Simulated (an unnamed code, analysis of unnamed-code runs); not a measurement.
## Si (Fd-3m):O_Si (A centre) (0), local modes and isotope shifts

The cell holds 64 atoms: 63 Si and 1 O. Cell: a = 10.940 Å, b = 10.940 Å, c = 10.940 Å, α = 90.0°, β = 90.0°, γ = 90.0°. It derives from Si (space group Fd-3m). Nearest the centre at fractional (0.500, 0.500, 0.500): O57 at 0.96 Å, Si23 at 2.17 Å, Si16 at 2.18 Å, Si38 at 2.55 Å, Si61 at 2.56 Å, Si50 at 3.65 Å, Si42 at 3.66 Å, Si34 at 3.84 Å.

| Property | Result |
| --- | --- |
| method | plane-wave PAW DFT, PBE; finite-displacement force constants among the atoms nearest to a defect, the others at rest |
| program | unnamed code |
| settings | cutoff 420 eV, 1×1×1 k-mesh, smearing width 0.01 eV, host energy dense -635.809 eV/atom, host miss at planned k 0.103725 eV/atom, planned k 1x1x1 Gamma-centred, sites displaced 14, cell from the host's, relaxed in a run of its own |
| cost | 1 run, 9.3 min in all on 4 threads of Arm Neoverse V2, shared host (the runs of this entry) |
| notes | One k-point samples the zone, so gaps and level spacings can miss the band edges. Limits: harmonic modes at zero temperature, the far atoms held, one cell of 64 atoms sampled at the zone centre, and PBE’s own bond lengths, which move frequencies by a few per cent. |
| atoms displaced | 14 |
| highest modes | 786, 510, 474, 471 cm⁻¹ |
| highest mode lies on | O57, share 0.77 |

The highest mode among the displaced atoms lies at 786 cm⁻¹, with a share of 0.77 on O57. More than 3 % above the host's highest zone-centre mode (503 cm⁻¹, from a linear-response run of the host's unit cell, which may be at another functional or a lower cutoff, so it is good to some per cent) lie 786 cm⁻¹ (O57). A mode above the host's spectrum can't spread into the crystal, and holding atoms can only lower the highest mode, so that one is local unless the host has higher modes off the zone centre.

### Vibrations at O_Si (A centre) in Si (Fd-3m)

The cell holds 64 atoms: 63 Si and 1 O. Its edges and angles: a = 10.940 Å, b = 10.940 Å, c = 10.940 Å, α = 90.0°, β = 90.0°, γ = 90.0°. It derives from Si (space group Fd-3m). Nearest the centre at fractional (0.500, 0.500, 0.500): O57 at 0.96 Å, Si38 at 2.16 Å, Si16 at 2.19 Å, Si61 at 2.45 Å, Si23 at 2.46 Å, Si51 at 3.64 Å, Si27 at 3.67 Å, Si44 at 3.84 Å. The cell carries charge −1.

- method: plane-wave PAW DFT, PBE; finite-displacement force constants among the atoms nearest to a defect, the others at rest
- program: unnamed code
- settings: cutoff 420 eV, 1×1×1 k-mesh, smearing width 0.01 eV, host energy dense -635.809 eV/atom, host miss at planned k 0.103725 eV/atom, planned k 1x1x1 Gamma-centred, sites displaced 14, cell from the host's, relaxed in a run of its own
- cost: 1 run, 16 min in all on 4 threads of Arm Neoverse V2, shared host (the runs of this entry)
- notes: The cell carries charge −1 in a uniform background. The run is spin-polarised, with a total moment of 1.00 μB a cell (absolute 1.28). One k-point samples the zone, so gaps and level spacings can miss the band edges. Limits: harmonic modes at zero temperature, the far atoms held, one cell of 64 atoms sampled at the zone centre, and PBE’s own bond lengths, which move frequencies by a few per cent.
- atoms displaced: 14
- highest modes: 786, 508, 478, 474 cm⁻¹
- highest mode lies on: O57, share 0.77

The highest mode among the displaced atoms lies at 786 cm⁻¹, with a share of 0.77 on O57. More than 3 % above the host's highest zone-centre mode (503 cm⁻¹, from a linear-response run of the host's unit cell, which may be at another functional or a lower cutoff, so it is good to some per cent) lie 786 cm⁻¹ (O57). A mode above the host's spectrum can't spread into the crystal, and holding atoms can only lower the highest mode, so that one is local unless the host has higher modes off the zone centre.

[Hosts, paths, dates, database ids (printed as entryN), source tags and the programs' standing remarks are cut or masked in the printed files.]
